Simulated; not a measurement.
**WS2 monolayer (1T): following an unstable mode**

Which phase does WS2 monolayer (1T) fall into along its unstable mode, and how much energy does it gain?

Method: DFT PBEsol, scalar-relativistic, plane waves, PAW; PAW set soft_1.

## 1. Set-up

The cell holds 3 atoms: 1 W and 2 S. Cell: a = 3.145 Å, b = 3.145 Å, c = 29.504 Å, α = 90.0°, β = 90.0°, γ = 120.0°. It derives from WS2. Vacuum lies along c.

## 2. Response at finite wavevector

The cell comes from relaxations at this level that are not shown. Stability and thermal properties need the whole zone. Linear response on a 6×6×1 q mesh gives force constants as far as a supercell of that size would.

Contents of input.yaml:

```yaml
crystal:
  lattice:
    - [3.1452997703, 0.0, 0.0]
    - [-1.5726498852, 2.7239095036, 0.0]
    - [0.0, 0.0, 29.504]
  atoms:
    - { symbol: W, position: [0.0, 0.0, 0.3389370933] }
    - { symbol: S, position: [0.3333333333, 0.6666666667, 0.392828632] }
    - { symbol: S, position: [0.6666666667, 0.3333333333, 0.2850455545] }
  periodic: [true, true, false]
kpoints:
  mp_grid: { grid: [18, 18, 1] }
hamiltonian:
  xc: pbesol
  pseudopotentials: { kind: paw, paw: { folder: soft_1 }, xc_functional: pbe }
scf:
  occupations: { method: methfessel_paxton, width: 0.2 }
output:
  eigenvalues: true
phonons:
  method: dfpt
  qmesh: [6, 6, 1]
  temperatures: { t_max: 1000, t_step: 50 }
  qpath:
    path:
      - [0.0, 0.0, 0.0]
      - [0.5, 0.0, 0.0]
      - [0.33333333, 0.33333333, 0.0]
      - [0.0, 0.0, 0.0]
    npoints: 10
```

The run is started by

```console
$ dft run input.yaml --threads 4 --pin off --max-ram 16384MiB --backend cpu --events-out ev --progress --plain --runs-dir out
```

Numbers of over 12 decimals in the logs are rounded to 6 here.

The log of the run:

```text
Warning: crystal.symmetry: narrowed to the stabiliser of the run's FFT grids — unitary ops 12 → 6. A phonons.method: dfpt run fills in the rows of the dynamical matrix that it does not solve by its symmetry operations, which is exact only for operations that map its FFT grids onto themselves: filled in by any other, the frequencies could depend on the order in which like atoms are typed, or, by more than the grids' own error, on where the crystal sits among the grids' points. Excluded: 6 operations. The run can therefore solve more perturbations, solve them on more k-points, or both, and cost more. [rest of the remark cut]
Engine: dft, aarch64-unknown-linux-gnu
Pseudopotentials: kind: paw
Pseudopotential: W, paw, valence charge 14, recommended cutoff 420 eV (normal), soft_1/W.paw
Pseudopotential: S, paw, valence charge 6, recommended cutoff 420 eV (normal), soft_1/S.paw
Functional definition: PBEsol
  exchange = pbesol_x
  correlation = pbesol_c
Crystal: 3 atoms, lattice volume = 252.776 Å³
Basis set: ecut = 420 eV, 4923 PW (Γ), exchange–correlation on 48×48×400 points (8 copies of the dense FFT grid, shifted against one another)
Bands: 17, of which v1, the nominal top of the filled ones, is band 13 counted from 1 (12 counted from 0)
Symmetry: 12 space group operations
k-points: 37 of 324 (irreducible under 6 space group operations, time reversal used)
Non-local potential: W, projectors of the file, l = 0: 3, l = 1: 2, l = 2: 2, l = 3: 1
Non-local potential: S, projectors of the file, l = 0: 2, l = 1: 2, l = 2: 1
PAW form: soft (Blöchl's): semilocal exchange-correlation on the pseudo side does not see the compensation charge
PAW frozen core: W, regenerated for the run's functional, and the local potential with it (the file was generated under x = pbe(κ = 0.804, μ = 0.219515), c = pbe(β = 0.066725))
PAW frozen core: S, regenerated for the run's functional, and the local potential with it (the file was generated under x = pbe(κ = 0.804, μ = 0.219515), c = pbe(β = 0.066725))
PAW one-centre angular grid: W, 590 points (default); XC on 64 Gauss nodes
PAW one-centre angular grid: S, 110 points (default); XC on 64 Gauss nodes
Initial density: superposition of atomic densities (neutral atoms: chi_scale 0, normalization atom)
Initial wavefunctions: pseudopotential atomic-orbital guess
Functional: x = pbesol(κ = 0.804, μ = 0.123457), c = pbesol(β = 0.046)
SCF iter   1: F=—  HF=-12029.580221 eV  |F-HF|=—  |Δ(HF+E_count)|=         —  Δρ=2.03e-2  dr2=1.22e0  ethr=3.10e-3  ⟨swp⟩=16.5  Hψ=6941  notcnv=0
preconditioner: auto → LDOS  [insulator: Δε(μ)=0.178 eV  Ē_g=8.916 eV  σ=0.200 eV  W_gap=0.57  n_scr=16 (ndim 8)  ℏωp=9.9 eV  f_vac=0.755  D(μ)=0.93/eV (n_scr^D=6)  ε∞_Penn≈2.2  β→1.0]
SCF iter   2: F=—  HF=-12029.368157 eV  |F-HF|=—  |Δ(HF+E_count)|=   2.12e-1  S|Δr|=    0.00e0  Δρ=1.14e-2  dr2=6.53e-1  ethr=3.10e-3  ⟨swp⟩=4.9  Hψ=2322  notcnv=0
SCF iter   3: F=—  HF=-12029.161257 eV  |F-HF|=—  |Δ(HF+E_count)|=   2.07e-1  S|Δr|=    0.00e0  Δρ=2.02e-3  dr2=1.57e-2  ethr=2.51e-3  ⟨swp⟩=3.5  Hψ=1591  notcnv=0
SCF iter   4: F=—  HF=-12029.159516 eV  |F-HF|=—  |Δ(HF+E_count)|=   1.74e-3  S|Δr|=    0.00e0  Δρ=6.81e-4  dr2=1.53e-3  ethr=6.03e-5  ⟨swp⟩=3.4  Hψ=1564  notcnv=0
SCF iter   5: F=—  HF=-12029.159155 eV  |F-HF|=—  |Δ(HF+E_count)|=   3.60e-4  S|Δr|=    0.00e0  Δρ=1.61e-4  dr2=2.77e-5  ethr=5.89e-6  ⟨swp⟩=3.8  Hψ=1500  notcnv=0
SCF iter   6: F=—  HF=-12029.159178 eV  |F-HF|=—  |Δ(HF+E_count)|=   2.24e-5  S|Δr|=    0.00e0  Δρ=2.65e-5  dr2=2.18e-6  ethr=1.06e-7  ⟨swp⟩=3.7  Hψ=1544  notcnv=0
SCF iter   7: F=—  HF=-12029.159064 eV  |F-HF|=—  |Δ(HF+E_count)|=   1.13e-4  S|Δr|=    0.00e0  Δρ=6.06e-6  dr2=7.50e-8  ethr=8.39e-9  ⟨swp⟩=3.8  Hψ=1437  notcnv=0
SCF iter   8: F=—  HF=-12029.159065 eV  |F-HF|=—  |Δ(HF+E_count)|=   1.40e-7  S|Δr|=    0.00e0  Δρ=1.46e-6  dr2=4.83e-9  ethr=2.88e-10  ⟨swp⟩=3.1  Hψ=1382  notcnv=0
SCF iter   9: F=—  HF=-12029.159065 eV  |F-HF|=—  |Δ(HF+E_count)|=   7.72e-9  S|Δr|=    0.00e0  Δρ=4.87e-7  dr2=4.25e-10  ethr=1.86e-11  ⟨swp⟩=3.6  Hψ=1563  notcnv=0
SCF iter  10: F=—  HF=-12029.159065 eV  |F-HF|=—  |Δ(HF+E_count)|=  3.06e-10  S|Δr|=    0.00e0  Δρ=1.11e-7  dr2=2.34e-11  ethr=1.64e-12  ⟨swp⟩=4.0  Hψ=1607  notcnv=0
SCF iter  11: F=-12029.159065 eV  HF=-12029.159065 eV  |F-HF|=3.64e-12  |Δ(HF+E_count)|=  6.18e-11  S|Δr|=    0.00e0  Δρ=7.52e-9  dr2=1.34e-13  ethr=1.00e-12  ⟨swp⟩=15.2  Hψ=5490  notcnv=0
SCF 1 converged in 11 iterations: F = -12029.159065 eV  dr2 = 1.34e-13
  greatest PAW one-centre occupation: 0.999 electrons in one spin orbital (limit 2), on the W atom at site 0 (counted from 0), in its partial waves of l = 0
phonons: the bands overlap, so this run is a metal and interpolates without the dipole-dipole term. If the crystal is really an insulator or semiconductor, its LO-TO splitting is missing
NSCF: frozen V_eff on 37 k-points
NSCF: frozen V_eff on 91 k-points
DFPT response loops at q = (0, 0, 0) (fractional): preconditioner auto → none (partly filled bands, converged f_vac=0.761); β = 0.50; Broyden in place of MSR1
NSCF: frozen V_eff on 342 k-points
DFPT response loops at q = (0, 0.166667, 0) (fractional): mixed as the last ones told, above
NSCF: frozen V_eff on 342 k-points
DFPT response loops at q = (0, 0.333333, 0) (fractional): mixed as the last ones told, above
NSCF: frozen V_eff on 182 k-points
DFPT response loops at q = (0, -0.5, 0) (fractional): mixed as the last ones told, above
NSCF: frozen V_eff on 648 k-points
DFPT response loops at q = (0.166667, 0.166667, 0) (fractional): mixed as the last ones told, above
NSCF: frozen V_eff on 648 k-points
DFPT response loops at q = (0.166667, 0.333333, 0) (fractional): mixed as the last ones told, above
NSCF: frozen V_eff on 342 k-points
DFPT response loops at q = (0.333333, 0.333333, 0) (fractional): mixed as the last ones told, above
SCF converged after 11 iterations
Stability not checked: this state was not tested for a lower state beside it, because cold or Methfessel-Paxton smearing, or corrected tetrahedra, fill the levels in a way that the test cannot read (fill_not_monotonic; see scf.lower_state_search)
Free energy (F): -12029.159065 eV
Harris-Foulkes:  -12029.159065 eV  (|F-HF|=3.64e-12)
Internal energy: -12029.162084 eV  (E = F + TS)
E sigma→0 (E₀):  -12029.159819 eV
Entropy (-TS):   0.003020 eV (1.007 meV/atom)
Fermi energy:    -4.888024 eV
Step filling:    the computed levels leave a gap of 0.0070 eV = 0.0 smearing widths at the electron count; against every level under it full and every level over it empty, smearing changes F+E_penalty+E_count by +0.582 meV and its σ→0 estimate by -0.173 meV
--- Per-component energies (eV) ---
  E_band       = -623.908072
  E_kinetic    = 634.404449
  E_local      = -43856.252642  (includes V_loc(G=0)·N_el)
  E_nonlocal   = 46.946364
  E_hartree    = 21565.584065
  E_xc         = -442.162808
  E_vxc        = -396.598279  (∫ρ·V_xc dr)
  E_paw        = -9635.721151  (= ΣΔE_a)
  E_vpaw       = -183.576277  (= ΣTr[D̂ρ^β])
  E_aug_tail   = 0.000156  (compensation charges beyond the density's cutoff)
  E_ewald      = 19657.693726
  E_core_change = 0.345757  (= ΣΔE_core)
  E_smearing   = 0.003020  (= −TS)
  E_closure    = 0.000000  (closes the sum)
  Σ components = -12029.159065   (vs F -12029.159065, Δ=0.00e0)
--- Band table (eV; the first three rows and the last of 37) ---
  k-point 0: bands = [... 9 lower, -8.2893, -5.9975, -5.6835, -5.6835, -5.2435, -5.2435, -1.3841, -1.3841]
  k-point 1: bands = [... 9 lower, -8.0586, -6.2536, -6.0143, -5.9159, -5.0053, -4.9187, -1.5760, -1.4082]
  k-point 2: bands = [... 9 lower, -7.7866, -7.0456, -6.4513, -5.9838, -4.7734, -4.5001, -1.9564, -1.4503]
  k-point 36: bands = [... 9 lower, -9.1335, -9.1335, -9.0807, -4.2888, -4.2888, -3.8400, -1.1442, -1.1442]
--- Phonons (Γ-DFPT): 6 representative perturbations + reference (Σ response iterations 27) ---
  ASR residual: 1.691e-5 → 0.000e0 eV/Å²; symmetrization residual: 8.723e-6 eV/Å²
  The last average, over the group as it would stand without the narrowing to the FFT grids, took up to 2.431e-7 eV/Å² of the zone centre's force constants
  ASR residual per site (eV/Å²): 1.08e-5 1.67e-5 1.69e-5
  Γ frequencies (cm⁻¹): 0.00 0.00 0.00 225.84 225.84 276.00 276.00 371.30 383.39
--- Phonons (arbitrary-q DFPT): 7 irreducible q on the 6×6×1 mesh ---
  q = [0.0000, 0.0000, 0.0000] (star 1, of the zone-centre solve; hermiticity 6.79e-7, symmetrization 2.14e-11, taken by the last average 9.46e-9): -0.00 0.00 0.00 225.84 225.84 276.00 276.00 371.30 383.39
  q = [0.0000, 0.1667, 0.0000] (star 6, 9 solved perturbations on 171 of 324 k-point pairs; hermiticity 4.74e-7, symmetrization 2.34e-10, taken by the last average 1.06e-7): 36.23 58.37 77.61 246.77 269.26 289.28 300.13 371.72 385.60
  q = [0.0000, 0.3333, 0.0000] (star 6, 9 solved perturbations on 171 of 324 k-point pairs; hermiticity 4.21e-7, symmetrization 3.43e-10, taken by the last average 1.48e-7): -41.82 88.15 94.51 270.64 298.55 315.19 337.34 359.51 375.23
  q = [0.0000, -0.5000, 0.0000] (star 3, 9 solved perturbations on 91 of 324 k-point pairs; hermiticity 3.81e-7, symmetrization 1.57e-10, taken by the last average 1.57e-7): -212.02 56.12 117.21 281.76 298.94 325.74 342.15 359.86 373.49
  q = [0.1667, 0.1667, 0.0000] (star 6, 6 solved perturbations in 1485 linear systems a pass and spin channel, the states on 324 of 324 k-point pairs; hermiticity 5.28e-7, symmetrization 2.66e-10, taken by the last average 1.37e-7): 78.03 88.05 89.87 261.83 287.98 303.87 329.06 363.09 369.10
  q = [0.1667, 0.3333, 0.0000] (star 12, 9 solved perturbations on 324 of 324 k-point pairs: no pair is spared here; hermiticity 3.94e-7, symmetrization 0.00e0, taken by the last average 1.79e-7): -157.69 54.87 111.56 286.53 303.51 323.85 345.86 350.67 364.65
  q = [0.3333, 0.3333, 0.0000] (star 2, 6 solved perturbations in 705 linear systems a pass and spin channel, the states on 171 of 324 k-point pairs; hermiticity 3.62e-7, symmetrization 1.07e-7, taken by the last average 8.16e-8): -152.50 -152.50 114.86 309.16 315.50 315.50 339.85 344.18 344.18
  sum rule: each row above includes the acoustic sum rule's correction from the zone centre's row sums; it moved no ω² by more than (0.38 cm⁻¹)²
  mesh force constants: q→R imaginary residual 3.10e-18; ASR residual 1.691e-5 → 0.000e0 eV/Å²; symmetrization residual 5.329e-15 eV/Å²
  interpolated dispersion: 31 rows × 9 modes
  density of states and harmonic sums: on the 24×24×1 q-mesh, interpolated from the force constants of a 6×6×1 supercell (no non-analytic term)
  largest difference from the sums on the solved wave vectors: F 1.86e-2 eV, S 2.22e-5 and C_V 3.59e-6 eV/K
  zero-point energy: 0.131168 eV/cell   skipped modes (ω ≤ 0): 47, of them read as no rigid motion or as one in doubt: 44 (7.309e-1 modes/cell left out, lowest -212.02 cm⁻¹)   left out of the sums: 8.18e-2 of the cell's modes: C_V's classical limit lies that fraction below 3 k_B per atom; for a crystal, a wire or a layer, F and S can be off by more, and a phonons.interpolated_qmesh denser along its periods is the remedy for the sampling
```

Wall time 22 min (4 threads of Arm Neoverse V1, shared host); peak memory 3.1 GiB; 86 min of CPU time.

In the SCF lines HF is the Harris–Foulkes energy and dr2 the Hartree energy of the density residual, in eV; the loop may stop once dr2 is under the threshold and the program's other checks hold. Hψ counts applications of the Hamiltonian.

This step gave:

| Property | Result |
| --- | --- |
| gap on the k-mesh | 0 eV |
| sum-rule residual before enforcement | 1.69e-5 eV/Å² |
| lowest frequency on the path | -212.0 cm⁻¹ |
| point group | -3m |
| highest frequency on the path or at a solved wavevector | 386.9 cm⁻¹ |
| area per atom | 2.856 Å² |
| highest optical mode at the zone centre (no LO-TO term) | 383.4 cm⁻¹ |
| lowest optical zone-centre mode | 225.8 cm⁻¹ |
| lowest mode on the q mesh (acoustic modes at Γ apart) | -212.0 cm⁻¹ |

Frequencies (cm⁻¹) solved at each irreducible wavevector; negative means imaginary. Frequencies by wavevector, by row:

| q in reciprocal lattice units | star | mode 1 | mode 2 | mode 3 | mode 4 | mode 5 | mode 6 | mode 7 | mode 8 | mode 9 |
| --- | --- | --- | --- | --- | --- | --- | --- | --- | --- | --- |
| 0 0 0 | 1 | 0 | 0 | 0 | 225.8 | 225.8 | 276 | 276 | 371.3 | 383.4 |
| 0 0.1667 0 | 6 | 36.2 | 58.4 | 77.6 | 246.8 | 269.3 | 289.3 | 300.1 | 371.7 | 385.6 |
| 0 0.3333 0 | 6 | -41.8 | 88.2 | 94.5 | 270.6 | 298.6 | 315.2 | 337.3 | 359.5 | 375.2 |
| 0 -0.5 0 | 3 | -212 | 56.1 | 117.2 | 281.8 | 298.9 | 325.7 | 342.1 | 359.9 | 373.5 |
| 0.1667 0.1667 0 | 6 | 78 | 88 | 89.9 | 261.8 | 288 | 303.9 | 329.1 | 363.1 | 369.1 |
| 0.1667 0.3333 0 | 12 | -157.7 | 54.9 | 111.6 | 286.5 | 303.5 | 323.9 | 345.9 | 350.7 | 364.6 |
| 0.3333 0.3333 0 | 2 | -152.5 | -152.5 | 114.9 | 309.2 | 315.5 | 315.5 | 339.9 | 344.2 | 344.2 |

Interpolated from a 6×6×1 q mesh. Phonon branches along the path, in cm⁻¹:

| point | branch 1 | branch 2 | branch 3 | branch 4 | branch 5 | branch 6 | branch 7 | branch 8 | branch 9 |
| --- | --- | --- | --- | --- | --- | --- | --- | --- | --- |
| Γ | 0 | 0 | 0 | 226 | 226 | 276 | 276 | 371 | 383 |
| halfway | 68 | 79 | 96 | 259 | 296 | 300 | 316 | 370 | 377 |
| M | -212 | 56 | 117 | 282 | 299 | 326 | 342 | 360 | 374 |
| halfway | -191 | -22 | 116 | 291 | 304 | 328 | 343 | 354 | 362 |
| K | -152 | -152 | 115 | 309 | 316 | 316 | 340 | 344 | 344 |
| halfway | 78 | 88 | 90 | 262 | 288 | 304 | 329 | 363 | 369 |
| Γ | 0 | 0 | 0 | 226 | 226 | 276 | 276 | 371 | 383 |

The phonon branches as a text plot (rows in cm⁻¹):

```
    374 |**************************            ******************
    349 |             ******************************
    325 |         ********************************  *****
    300 |   *************************************************
    275 |*********  ***************            *****  ***********
    250 |   ********                                *********
    225 |*****                                               ****
    200 |
    175 |
    150 |
    125 |                 *******************
    100 |       ****  ****                   ************
     75 |     **************                   ************
     50 |   ******          *******                   ***  **
     25 | ******                                  **     *******
      0 |***                                                 ****
    -25 |                          *
    -50 |                           *        **
    -75 |             **
   -100 |                            *         ***
   -125 |                             ***  **
   -150 |               **               **  **
   -175 |                           *****  **
   -200 |                 **********
         Γ                   M           K                      Γ
```

Symmetry leaves 7 wavevectors to solve. The lowest mode among them, the acoustic zeros apart, lies at q = (0, -0.5, 0) and is imaginary, 212.0i cm⁻¹, so the energy falls along it.

## 3. The mode frozen in, largest atomic shift 0 Å

The mode followed lies at q = (0.333, 0.333, 0) with frequency 152.5i cm⁻¹ and is 2-fold degenerate, one of the unstable modes though not the softest. At small amplitude the distorted cell has space group no. 143 by a symmetry search on the positions. The undistorted cell that holds it gives the zero of energy on the same k mesh.

System of this step: WS2 monolayer (1T). The cell holds 9 atoms: 3 W and 6 S. Cell: a = 5.448 Å, b = 5.448 Å, c = 29.504 Å, α = 90.0°, β = 90.0°, γ = 60.0°. It derives from WS2. Vacuum lies along c.

Contents of input.yaml:

```yaml
crystal:
  lattice:
    - [4.7179496554, 2.7239095036, 0.0]
    - [0.0, 5.4478190071, 0.0]
    - [0.0, 0.0, 29.504]
  atoms:
    - { symbol: W, position: [0.0, 0.0, 0.3389370933] }
    - { symbol: W, position: [0.3333333333, 0.3333333333, 0.3389370933] }
    - { symbol: W, position: [0.6666666667, 0.6666666667, 0.3389370933] }
    - { symbol: S, position: [1.0, 0.3333333333, 0.392828632] }
    - { symbol: S, position: [0.3333333333, 0.6666666667, 0.392828632] }
    - { symbol: S, position: [0.6666666667, 1.0, 0.392828632] }
    - { symbol: S, position: [0.3333333333, 0.0, 0.2850455545] }
    - { symbol: S, position: [0.6666666667, 0.3333333333, 0.2850455545] }
    - { symbol: S, position: [0.0, 0.6666666667, 0.2850455545] }
  periodic: [true, true, false]
kpoints:
  mp_grid: { grid: [9, 9, 1] }
hamiltonian:
  xc: pbesol
  pseudopotentials: { kind: paw, paw: { folder: soft_1 }, xc_functional: pbe }
scf:
  occupations: { method: methfessel_paxton, width: 0.2 }
output:
  forces: true
  stress: true
  eigenvalues: true
```

The log of the run:

```text
[...]
Crystal: 9 atoms, lattice volume = 758.328 Å³
Basis set: ecut = 420 eV, 14757 PW (Γ), exchange–correlation on 80×80×400 points (8 copies of the dense FFT grid, shifted against one another)
Bands: 48, of which v1, the nominal top of the filled ones, is band 39 counted from 1 (38 counted from 0)
Symmetry: 36 space group operations
[...]
k-points: 12 of 81
[...]
k-point 0: bands = [... 35 lower, -5.6829, -5.6829, -5.2441, -5.2441, -4.2884, -4.2884, -4.2884, -4.2884, ... 5 higher]
  k-point 1: bands = [... 35 lower, -6.1399, -5.8997, -4.9348, -4.9348, -4.8793, -4.5882, -4.4595, -3.8897, ... 5 higher]
  k-point 2: bands = [... 35 lower, -6.7245, -5.9105, -5.5625, -4.7825, -4.7620, -4.5654, -4.5640, -3.4918, ... 5 higher]
  k-point 11: bands = [... 35 lower, -6.9840, -6.9157, -6.9157, -6.9157, -3.6824, -3.6824, -3.6824, -3.5431, ... 5 higher]
[key lines of the parts left out:]
SCF converged after 8 iterations
Free energy (F): -36087.473765 eV
Fermi energy:    -4.896491 eV
P = ½ c Tr σ = -0.0117 N/m
```

The job ended after 11 s (4 threads; peak memory 1.4 GiB; 41 s of CPU time).

Numbers from this step:

```yaml
energy_from_the_undistorted_cell: 0 meV/atom
```

## 4. The mode frozen in, largest atomic shift 0.22 Å

The atoms are moved along the unstable eigenvector, the largest shift by 0.22 Å, with the cell fixed.

input.yaml, the sections that differ from step 3:

```yaml
crystal:
  lattice:
    - [4.7179496554, 2.7239095036, 0.0]
    - [0.0, 5.4478190071, 0.0]
    - [0.0, 0.0, 29.504]
  atoms:
    - { symbol: W, position: [-0.0333174275, -0.0115946352, 0.3389370956] }
    - { symbol: W, position: [0.3782447256, 0.3000175088, 0.3389370849] }
    - { symbol: W, position: [0.6550694435, 0.7115795435, 0.3389370993] }
    - { symbol: S, position: [1.0000000313, 0.3333333092, 0.3889020805] }
    - { symbol: S, position: [0.3333333845, 0.6666664878, 0.3913195234] }
    - { symbol: S, position: [0.6666665842, 1.000000203, 0.3982641497] }
    - { symbol: S, position: [0.3225374432, 0.0027872988, 0.2850456311] }
    - { symbol: S, position: [0.6694541761, 0.341341664, 0.2850456443] }
    - { symbol: S, position: [0.0080086712, 0.6558706456, 0.2850453882] }
  periodic: [true, true, false]
# kpoints, hamiltonian, scf, output: as in step 3
```

The log of the run:

```text
[...]
k-point 1: bands = [... 35 lower, -6.0974, -6.0142, -5.5911, -5.3394, -4.8291, -4.3945, -4.2902, -3.2842, ... 5 higher]
  k-point 2: bands = [... 35 lower, -6.5362, -6.3171, -5.8597, -5.4081, -4.7737, -4.2506, -4.0492, -2.9568, ... 5 higher]
  k-point 14: bands = [... 35 lower, -7.0725, -6.5993, -6.5678, -6.5589, -4.5618, -3.9064, -3.8968, -2.8061, ... 5 higher]
  ° read free of the cell's end (the report's vacuum.weakly_bound_levels)
[key lines of the parts left out:]
SCF converged after 11 iterations
Free energy (F): -36087.895184 eV
Fermi energy:    -5.113719 eV
P = ½ c Tr σ = 3.1628 N/m
```

Elapsed: 18 s, on 4 threads; peak memory 1.3 GiB; 71 s of CPU time.

This step gave:

```
gap on the k-mesh                : 0.4031 eV
energy from the undistorted cell : -47.16 meV/atom
```

The energy, extrapolated to zero smearing, is -47.16 meV/atom against the undistorted cell.

(Part 1 of 3 ends here.)

[Logs are printed without paths, hosts, clocks, repeated set-up lines and the standing remarks that a program may print on its own settings, such as how far it seeks lower states.]

[Hosts, paths, dates, database ids (printed as entryN), source tags and the programs' standing remarks are cut or masked in the printed files.]
